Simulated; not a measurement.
## Stretching the linear Pd chain, moments started antiparallel

Aim: how do moment and conductance of the linear Pd chain, moments started antiparallel follow its length?

Main program and level: unnamed code; DFT PBE, plane waves, PAW; relaxation of a chain's period, in the first sound run; inputs show where later runs differ.

## 1. The starting structure

The cell holds 2 atoms: 2 Pd. Cell: a = 7.500 Å, b = 7.500 Å, c = 5.282 Å, α = 90.0°, β = 90.0°, γ = 90.0°. Vacuum lies along a and b. The structure's axis is c.

## 2. Relaxing the period

Band widths follow the bond lengths, so the chain is relaxed first. The atoms and the third cell vector are free; the box across stays fixed as vacuum. Moments are seeded so that a magnetic state can form if it lies lower. A Fermi-Dirac smearing is set since the result may be a metal. The pressure printed is a third of the stress's trace over the whole box, vacuum included; only the stress along the axis is relaxed.

input.yaml

```yaml
crystal:
  lattice:
    - [7.5, 0.0, 0.0]
    - [0.0, 7.5, 0.0]
    - [0.0, 0.0, 5.282]
  atoms:
    - { symbol: Pd, position: [0.5, 0.5, 0.0], spin: 0.6 }
    - { symbol: Pd, position: [0.5, 0.5, 0.5], spin: -0.6 }
magnetization:
  spin_polarized: true
kpoints:
  mp_grid: { grid: [1, 1, 16] }
scf:
  occupations: { method: fermi_dirac, width: 0.05 }
hamiltonian:
  xc: pbe
relax:
  cell: { fix: [a, b, alpha, beta, gamma] }
  max_steps: 60
```

Run with:

```
dft run input.yaml --threads 4 --pin off --max-ram 8192MiB --backend cpu --events-out ev --progress --plain --runs-dir out
```

Numbers of over 12 decimals in the logs are rounded to 6 here.

What it wrote:

```text
Engine: dft, aarch64-unknown-linux-gnu
Pseudopotentials: kind: paw
Pseudopotential: Pd, paw, valence charge 18, recommended cutoff 420 eV (normal), Pd.paw
Functional definition: PBE
  parameter kappa = 0.804
  parameter beta = 0.066725
  exchange = pbe_x(kappa = kappa, mu = beta*pi^2/3)
  correlation = pbe_c(beta = beta)
Crystal: 2 atoms, lattice volume = 297.113 Å³
Basis set: ecut = 420 eV, 5833 PW (Γ), exchange–correlation on 108×108×72 points (8 copies of the dense FFT grid, shifted against one another)
Bands: 23, of which v1, the nominal top of the filled ones, is band 18 counted from 1 (17 counted from 0)
Symmetry: 16 space group operations
Space group: P4/mmm (ITA 123), of the structure as read, at distance tolerance 6.7e-5 Å
Magnetic group: BNS 123.348 (UNI 1008), of the structure as read, at distance tolerance 6.7e-5 Å
k-points: 9 of 16
Non-local potential: Pd, projectors of the file, l = 0: 2, l = 1: 2, l = 2: 2, l = 3: 1
PAW form: soft (Blöchl's): semilocal exchange-correlation on the pseudo side does not see the compensation charge
PAW one-centre angular grid: Pd, 590 points (default); XC on 64 Gauss nodes
Initial density: superposition of atomic densities (neutral atoms: chi_scale 0, normalization atom)
Starting moments: Σ|m| = 1.2 μB on 2 of 2 sites
Starting magnetic order: antiferromagnet; a translation exchanges its spin sublattices: spin-degenerate at every k-point
Initial wavefunctions: pseudopotential atomic-orbital guess
Functional: x = pbe(κ = 0.804, μ = 0.219515), c = pbe(β = 0.066725)
SCF iter   1: F=—  HF=-13942.249945 eV  |F-HF|=—  |Δ(HF+E_count)|=         —  Δρ=2.85e-2 (↑2.85e-2 ↓2.85e-2)  dr2=1.11e1  dr2_m=2.43e-1  M=0.000 μB ∫|m|=0.459 μB  β_m=0.30  ethr=3.10e-3  ⟨swp⟩=5.8  Hψ=970  notcnv=0
preconditioner: auto → LDOS  [metal: Δε(μ)=0.026 eV  Ē_g=3.421 eV  σ=0.050 eV  W_gap=0.13  n_scr=38 (ndim 8)  ℏωp=9.6 eV  f_vac=0.746  D(μ)=6.31/eV (n_scr^D=38)]
spin=Collinear: LDOS preconditioning applied to the charge; magnetization (m = ρ↑ − ρ↓) channel mixes plain (no charge-response kernel on spin).
SCF iter   2: F=—  HF=-13941.078956 eV  |F-HF|=—  |Δ(HF+E_count)|=    1.17e0  Δρ=1.73e-2 (↑1.73e-2 ↓1.73e-2)  dr2=3.97e0  dr2_m=1.54e-1  M=0.000 μB ∫|m|=0.391 μB  β_m=0.30  ethr=3.10e-3  ⟨swp⟩=2.2  Hψ=412  notcnv=0
SCF iter   3: F=—  HF=-13940.471246 eV  |F-HF|=—  |Δ(HF+E_count)|=   6.08e-1  Δρ=8.04e-3 (↑8.04e-3 ↓8.04e-3)  dr2=3.04e-1  dr2_m=1.02e-1  M=0.000 μB ∫|m|=0.289 μB  β_m=0.30  ethr=3.10e-3  ⟨swp⟩=2.3  Hψ=342  notcnv=0
SCF iter   4: F=—  HF=-13940.481547 eV  |F-HF|=—  |Δ(HF+E_count)|=   1.03e-2  Δρ=5.34e-3 (↑5.34e-3 ↓5.34e-3)  dr2=8.96e-2  dr2_m=6.13e-2  M=0.000 μB ∫|m|=0.243 μB  β_m=0.30  ethr=8.45e-4  ⟨swp⟩=3.8  Hψ=477  notcnv=0
SCF iter   5: F=—  HF=-13940.482011 eV  |F-HF|=—  |Δ(HF+E_count)|=   4.64e-4  Δρ=3.97e-3 (↑3.97e-3 ↓3.97e-3)  dr2=1.41e-2  dr2_m=3.63e-2  M=0.000 μB ∫|m|=0.220 μB  β_m=0.30  ethr=2.49e-4  ⟨swp⟩=2.2  Hψ=331  notcnv=0
SCF iter   6: F=—  HF=-13940.495342 eV  |F-HF|=—  |Δ(HF+E_count)|=   1.33e-2  Δρ=3.05e-3 (↑3.05e-3 ↓3.05e-3)  dr2=1.34e-2  dr2_m=2.25e-2  M=0.000 μB ∫|m|=0.184 μB  β_m=0.30  ethr=3.92e-5  ⟨swp⟩=2.0  Hψ=342  notcnv=0
SCF iter   7: F=—  HF=-13940.496759 eV  |F-HF|=—  |Δ(HF+E_count)|=   1.42e-3  Δρ=2.24e-3 (↑2.24e-3 ↓2.24e-3)  dr2=3.14e-4  dr2_m=1.36e-2  M=0.000 μB ∫|m|=0.165 μB  β_m=0.30  ethr=3.74e-5  ⟨swp⟩=3.0  Hψ=334  notcnv=0
Mixer restart at iter 7: flushing history
spin-set hold released at iteration 7 (site moments contracting): the magnetisation degrees of freedom join the quasi-Newton model from the next iteration; the mixer history was flushed
SCF iter   8: F=—  HF=-13940.498645 eV  |F-HF|=—  |Δ(HF+E_count)|=   1.89e-3  Δρ=1.77e-3 (↑1.77e-3 ↓1.77e-3)  dr2=1.45e-4  dr2_m=8.47e-3  M=0.000 μB ∫|m|=0.145 μB  β_m=0.59  ethr=8.73e-7  ⟨swp⟩=2.0  Hψ=288  notcnv=0
SCF iter   9: F=—  HF=-13940.501945 eV  |F-HF|=—  |Δ(HF+E_count)|=   3.30e-3  Δρ=3.50e-4 (↑3.50e-4 ↓3.50e-4)  dr2=1.48e-5  dr2_m=3.29e-4  M=0.000 μB ∫|m|=0.068 μB  β_m=0.82  ethr=4.03e-7  ⟨swp⟩=3.0  Hψ=400  notcnv=0
SCF iter  10: F=—  HF=-13940.502096 eV  |F-HF|=—  |Δ(HF+E_count)|=   1.51e-4  Δρ=1.74e-4 (↑1.74e-4 ↓1.74e-4)  dr2=8.81e-5  dr2_m=6.09e-5  M=0.000 μB ∫|m|=0.038 μB  β_m=0.91  ethr=4.10e-8  ⟨swp⟩=2.6  Hψ=419  notcnv=0
SCF iter  11: F=—  HF=-13940.501958 eV  |F-HF|=—  |Δ(HF+E_count)|=   1.38e-4  Δρ=9.93e-5 (↑9.93e-5 ↓9.93e-5)  dr2=4.51e-5  dr2_m=1.53e-5  M=0.000 μB ∫|m|=0.020 μB  β_m=0.93  ethr=4.10e-8  ⟨swp⟩=2.1  Hψ=410  notcnv=0
SCF iter  12: F=—  HF=-13940.501991 eV  |F-HF|=—  |Δ(HF+E_count)|=   3.33e-5  Δρ=2.19e-5 (↑2.19e-5 ↓2.19e-5)  dr2=2.41e-7  dr2_m=1.24e-6  M=0.000 μB ∫|m|=0.006 μB  β_m=0.97  ethr=4.10e-8  ⟨swp⟩=2.0  Hψ=417  notcnv=0
SCF iter  13: F=—  HF=-13940.501994 eV  |F-HF|=—  |Δ(HF+E_count)|=   3.47e-6  Δρ=1.74e-6 (↑1.73e-6 ↓1.74e-6)  dr2=7.36e-9  dr2_m=2.15e-9  M=0.000 μB ∫|m|=0.000 μB  β_m=0.95  ethr=2.78e-10  ⟨swp⟩=5.0  Hψ=817  notcnv=0
SCF iter  14: F=-13940.501994 eV  HF=-13940.501994 eV  |F-HF|=1.16e-10  |Δ(HF+E_count)|=   4.69e-9  Δρ=4.23e-7 (↑4.23e-7 ↓4.22e-7)  dr2=7.68e-10  dr2_m=2.71e-11  M=0.000 μB ∫|m|=0.000 μB  ethr=2.04e-11  ⟨swp⟩=3.2  Hψ=578  notcnv=0
WARN: the starting moments were not kept: the SCF closed with an absolute magnetisation of 2.0e-5 μB, where they sum to 1.2 μB in size (2 sites). That is at most 0.1 of that sum. Measured as dr2_m measures the in/out step, that magnetisation stands 9.3e-11 eV from none, at or under the dr2_threshold of 1.0e-7 eV: it is no larger than a step whose dr2_m would equal this threshold. The system may hold no moment; this S [...]
SCF 1 converged in 14 iterations: F = -13940.501994 eV  dr2 = 7.68e-10
  greatest PAW one-centre occupation: 1.000 electrons in one spin orbital (limit 2), on the Pd atom at site 1 (counted from 0), in its partial waves of l = 0
relax step   1: F+E_penalty+E_count = -13940.50199449 eV  Δ(F+E_penalty+E_count) = +0.000e0 eV  max|allowed force component| = 0.000e0 eV/Å  Δτ_max = 0.0000 Å  P = -0.932 GPa  Ω = 297.113 Å³  fix = [a, b, alpha, beta, gamma]  reactions: a -0.115, b -0.115 GPa  (14 SCF iters, dr2 threshold 1.00e-7 eV, accepted)
Crystal: 2 atoms, lattice volume = 282.628 Å³
Basis set: ecut = 420 eV, 5561 PW (Γ), exchange–correlation on 108×108×72 points (8 copies of the dense FFT grid, shifted against one another)
Initial density: handed on by an earlier stage of this run
Starting moments: Σ|m| = 1.2 μB on 2 of 2 sites; this step starts from the density that it was given
Initial wavefunctions: those handed on with the density
[...]
iter 7 did not close the SCF: its close was put off for a magnetic moment that had not settled (scf_convergence_deferred on its scf_iter line)
SCF iter   7: F=-13940.749888 eV  HF=-13940.749888 eV  |F-HF|=1.58e-8  |Δ(HF+E_count)|=   2.55e-8  Δρ=2.57e-6 (↑2.57e-6 ↓2.57e-6)  dr2=5.44e-8  dr2_m=1.06e-9  M=0.000 μB ∫|m|=0.000 μB  β_m=0.92  ethr=5.56e-10  ⟨swp⟩=2.8  Hψ=741  notcnv=0
SCF iter   8: F=-13940.749888 eV  HF=-13940.749888 eV  |F-HF|=1.78e-9  |Δ(HF+E_count)|=   1.45e-8  Δρ=5.52e-7 (↑5.52e-7 ↓5.52e-7)  dr2=2.86e-9  dr2_m=3.82e-11  M=0.000 μB ∫|m|=0.000 μB  ethr=1.51e-10  ⟨swp⟩=2.0  Hψ=589  notcnv=0
the starting moments were not kept: the SCF closed with an absolute magnetisation of 8.7e-6 μB, where they sum to 1.2 μB in size (2 sites). That is at most 0.1 of that sum. Measured as dr2_m measures the in/out step, that magnetisation stands 1.1e-11 eV from none, at or under the dr2_threshold of 2.0e-7 eV: it is no larger than a step whose dr2_m would equal this threshold.
SCF 3 converged in 8 iterations: F = -13940.749888 eV  dr2 = 2.86e-9
relax step   3: F+E_penalty+E_count = -13940.74988824 eV  Δ(F+E_penalty+E_count) = -5.196e-2 eV  max|allowed force component| = 0.000e0 eV/Å  Δτ_max = 0.0000 Å  P = +0.162 GPa  Ω = 267.915 Å³  energy of the carried Pulay correction = +2.203e-3 eV  fix = [a, b, alpha, beta, gamma]  reactions: a -0.137, b -0.137 GPa  (8 SCF iters, dr2 threshold 2.00e-7 eV, accepted)
[...]
relax step   4: F+E_penalty+E_count = -13940.75755627 eV  Δ(F+E_penalty+E_count) = -7.668e-3 eV  max|allowed force component| = 0.000e0 eV/Å  Δτ_max = 0.0000 Å  P = -0.151 GPa  Ω = 272.680 Å³  energy of the carried Pulay correction = +1.838e-3 eV  fix = [a, b, alpha, beta, gamma]  reactions: a -0.134, b -0.134 GPa  (7 SCF iters, dr2 threshold 2.00e-7 eV, accepted)
[...]
relax step   5: F+E_penalty+E_count = -13940.75823016 eV  Δ(F+E_penalty+E_count) = -6.739e-4 eV  max|allowed force component| = 0.000e0 eV/Å  Δτ_max = 0.0000 Å  P = -0.092 GPa  Ω = 271.702 Å³  energy of the carried Pulay correction = +1.913e-3 eV  fix = [a, b, alpha, beta, gamma]  reactions: a -0.134, b -0.134 GPa  (6 SCF iters, dr2 threshold 8.71e-8 eV, accepted)
Initial wavefunctions: pseudopotential atomic-orbital guess (no wavefunctions were taken with the density)
iter 1 solved again at ethr=2.51e-7 eV; its pass at ethr=3.10e-3 eV (dr2=9.02e-5 eV) is discarded
SCF iter   1: F=—  HF=-13940.755524 eV  |F-HF|=—  |Δ(HF+E_count)|=         —  Δρ=8.88e-5 (↑8.88e-5 ↓8.88e-5)  dr2=1.40e-5  dr2_m=1.85e-11  M=0.000 μB ∫|m|=0.000 μB  β_m=0.30  ethr=2.51e-7  ⟨swp⟩=3.0  Hψ=1508  notcnv=0
preconditioner: auto → LDOS  [metal: Δε(μ)=0.069 eV  Ē_g=5.046 eV  σ=0.050 eV  W_gap=0.33  n_scr=38 (ndim 8)  ℏωp=10.1 eV  f_vac=0.721  D(μ)=5.90/eV (n_scr^D=38)]
spin=Collinear: LDOS preconditioning applied to the charge; magnetization (m = ρ↑ − ρ↓) channel mixes plain (no charge-response kernel on spin).
SCF iter   2: F=—  HF=-13940.755534 eV  |F-HF|=—  |Δ(HF+E_count)|=   1.00e-5  Δρ=5.96e-5 (↑5.96e-5 ↓5.96e-5)  dr2=6.39e-6  dr2_m=8.84e-12  M=0.000 μB ∫|m|=0.000 μB  β_m=0.54  ethr=3.88e-8  ⟨swp⟩=2.3  Hψ=354  notcnv=0
SCF iter   3: F=—  HF=-13940.755539 eV  |F-HF|=—  |Δ(HF+E_count)|=   5.19e-6  Δρ=1.06e-5 (↑1.06e-5 ↓1.06e-5)  dr2=1.84e-7  dr2_m=1.78e-12  M=0.000 μB ∫|m|=0.000 μB  β_m=0.58  ethr=1.78e-8  ⟨swp⟩=2.7  Hψ=369  notcnv=0
SCF iter   4: F=—  HF=-13940.755381 eV  |F-HF|=—  |Δ(HF+E_count)|=   1.58e-4  Δρ=2.15e-6 (↑2.15e-6 ↓2.15e-6)  dr2=2.56e-8  dr2_m=2.07e-13  M=0.000 μB ∫|m|=0.000 μB  β_m=0.76  ethr=5.12e-10  ⟨swp⟩=2.0  Hψ=352  notcnv=0
SCF iter   5: F=—  HF=-13940.755381 eV  |F-HF|=—  |Δ(HF+E_count)|=   1.05e-7  Δρ=3.19e-7 (↑3.19e-7 ↓3.19e-7)  dr2=1.82e-9  dr2_m=1.50e-14  M=0.000 μB ∫|m|=0.000 μB  β_m=0.84  ethr=7.12e-11  ⟨swp⟩=2.0  Hψ=295  notcnv=0
SCF iter   6: F=—  HF=-13940.755381 eV  |F-HF|=—  |Δ(HF+E_count)|=   1.72e-7  Δρ=1.09e-7 (↑1.09e-7 ↓1.09e-7)  dr2=1.01e-10  dr2_m=1.98e-15  M=0.000 μB ∫|m|=0.000 μB  β_m=0.92  ethr=5.05e-12  ⟨swp⟩=2.0  Hψ=295  notcnv=0
SCF iter   7: F=-13940.755381 eV  HF=-13940.755381 eV  |F-HF|=3.64e-12  |Δ(HF+E_count)|=  6.18e-11  Δρ=2.22e-8 (↑2.22e-8 ↓2.22e-8)  dr2=1.26e-12  dr2_m=1.51e-16  M=0.000 μB ∫|m|=0.000 μB  ethr=1.00e-12  ⟨swp⟩=5.0  Hψ=831  notcnv=0
the starting moments were not kept: the SCF closed with an absolute magnetisation of 9.0e-9 μB, where they sum to 1.2 μB in size (2 sites). That is at most 0.1 of that sum. Measured as dr2_m measures the in/out step, that magnetisation stands 1.7e-17 eV from none, at or under the dr2_threshold of 2.0e-11 eV: it is no larger than a step whose dr2_m would equal this threshold.
SCF 6 converged in 7 iterations: F = -13940.755381 eV  dr2 = 1.26e-12
relax step   6: F+E_penalty+E_count = -13940.75538121 eV  Δ(F+E_penalty+E_count) = +2.849e-3 eV  max|allowed force component| = 0.000e0 eV/Å  Δτ_max = 0.0000 Å  P = -0.088 GPa  Ω = 271.702 Å³  fix = [a, b, alpha, beta, gamma]  reactions: a -0.131, b -0.131 GPa  stress off target by 2.59e-3 GPa on what of the cell is left free  SCF on the basis re-selected at this cell (its energy is not comparable with the rows above)  (7 SCF iters)
basis re-selected at this cell: Δ(F+E_penalty+E_count) = +2.849e-3 eV, ΔP = +0.004 GPa vs the last step (what re-selecting the basis moved, of the pressure what is left beyond the Pulay correction that the steps carried, after the strain that the cell walked since its last selection, with what the two solves' SCF thresholds leave and, on support functions, any second-order correction that the steps lacked; it is no measure of the basis error at this ecutwfc). This SCF's stress stands 2.59e-3 GPa from its target on what of the cell is left free (relax.cell.stress_tol is 5.00e-2 GPa) and its largest allowed force component is 0.00e0 eV/Å (relax.f_tol is 1.00e-2 eV/Å): [rest of the remark cut]
SCF converged after 7 iterations
Magnetization: 0.0000 μB (18.0000 up, 18.0000 down)
Absolute magnetization: 0.0000 μB (∫|ρ↑−ρ↓|, with the PAW one-centre terms)
Spin contamination: 0.0000 ħ² per cell (⟨S²⟩ above its minimum at these occupations)
Per-site moments (μB) at R_I (Å): [(2.7862573061725613e-9, 0.996242), (-2.7862573061725613e-9, 0.996242)]
Free energy (F): -13940.755381 eV
Harris-Foulkes:  -13940.755381 eV  (|F-HF|=3.64e-12)
Internal energy: -13940.707690 eV  (E = F + TS)
E sigma→0 (E₀):  -13940.731535 eV
Entropy (-TS):   -0.047691 eV (-23.846 meV/atom)
Fermi energy:    -2.638107 eV
--- Per-component energies (eV) ---
  E_band       = -1048.073886
  E_kinetic    = 1029.413992
  E_local      = -11443.459830  (includes V_loc(G=0)·N_el)
  E_nonlocal   = 439.081419
  E_hartree    = 5003.549595
  E_xc         = -331.710060
  E_vxc        = -415.068546  (∫ρ·V_xc dr)
  E_paw        = -7504.346424  (= ΣΔE_a)
  E_vpaw       = -665.140537  (= ΣTr[D̂ρ^β])
  E_aug_tail   = 0.000420  (compensation charges beyond the density's cutoff)
  E_ewald      = -1133.236802
  E_smearing   = -0.047691  (= −TS)
  E_closure    = 0.000000  (closes the sum)
  Σ components = -13940.755381   (vs F -13940.755381, Δ=0.00e0)
--- Forces (eV/Å), atoms counted from 1 ---
  atom   1  Pd     0.00000000     0.00000000     0.00000000
  atom   2  Pd     0.00000000     0.00000000     0.00000000
  max |Σ_I F_I| component: 4.04e-28 eV/Å
--- Stress (GPa, compression-positive) ---
       -0.131164       0.000000       0.000000
        0.000000      -0.131164       0.000000
        0.000000       0.000000      -0.002591
  P = ⅓ Tr σ = -0.0883 GPa (-0.883 kbar)
--- Relaxed structure (5 steps of the walk, 5 accepted, 1 SCFs on fresh bases) ---
  F+E_penalty+E_count = -13940.75538121 eV   max|allowed force component| = 0.000e0 eV/Å   (the final SCF, on the basis selected at the relaxed cell)
  cell:  # Å, volume = 271.7023 Å³
    - [7.5, 0.0, 0.0]
    - [0.0, 7.5, 0.0]
    - [0.0, 0.0, 4.830264]
  atoms:
    - { symbol: Pd, position: [0.5, 0.5, 0.0] }
    - { symbol: Pd, position: [0.5, 0.5, 0.5] }
```

It took 7.9 s on 4 threads of Arm Neoverse V1, shared host; peak memory 0.57 GiB.

The steps of the relaxation:

| step | energy less that of the first step (eV) | largest force component (eV/Å) | pressure (GPa) | volume (Å³) |
| --- | --- | --- | --- | --- |
| 1 | 0.0000 | 0.0000 | -0.93 | 297.11 |
| 2 | -0.1959 | 0.0000 | -0.61 | 282.63 |
| 3 | -0.2479 | 0.0000 | 0.16 | 267.91 |
| 4 | -0.2556 | 0.0000 | -0.15 | 272.68 |
| 5 | -0.2562 | 0.0000 | -0.09 | 271.70 |
| 6* | -0.2534 | 0.0000 | -0.09 | 271.70 |

Relaxation steps marked * repeat the geometry before them on a plane-wave basis chosen anew for their cell, so energy and pressure can jump there.

Forces are held to the 16 operations that the run works with; a distortion that breaks them can't arise in this run.

| cell as run | before | after | change |
| --- | --- | --- | --- |
| c (Å) | 5.282 | 4.830 | -8.6 % |

Final coordinates:

```cif
data_structure
_symmetry_space_group_name_H-M 'P 1'
_symmetry_Int_Tables_number 1
_cell_length_a 7.5000
_cell_length_b 7.5000
_cell_length_c 4.8303
_cell_angle_alpha 90.000
_cell_angle_beta 90.000
_cell_angle_gamma 90.000
_cell_volume 271.70
loop_
_atom_site_label
_atom_site_type_symbol
_atom_site_fract_x
_atom_site_fract_y
_atom_site_fract_z
_atom_site_occupancy
Pd1 Pd 0.50000 0.50000 0.00000 1
Pd2 Pd 0.50000 0.50000 0.50000 1
```

This step gave:

| Quantity | Value |
| --- | --- |
| energy at zero smearing | -13940.7315 eV |
| cell length along the wire | 4.830 Å |

The cell's length comes to 4.830 Å with no moment. The two atoms stand evenly on a line, so the true period is half of it.

[end of part 1 of 3]

[Logs are printed without paths, hosts, clocks, repeated set-up lines and the standing remarks that a program may print on its own settings, such as how far it seeks lower states.]

[Hosts, paths, dates, database ids (printed as entryN), source tags and the programs' standing remarks are cut or masked in the printed files.]
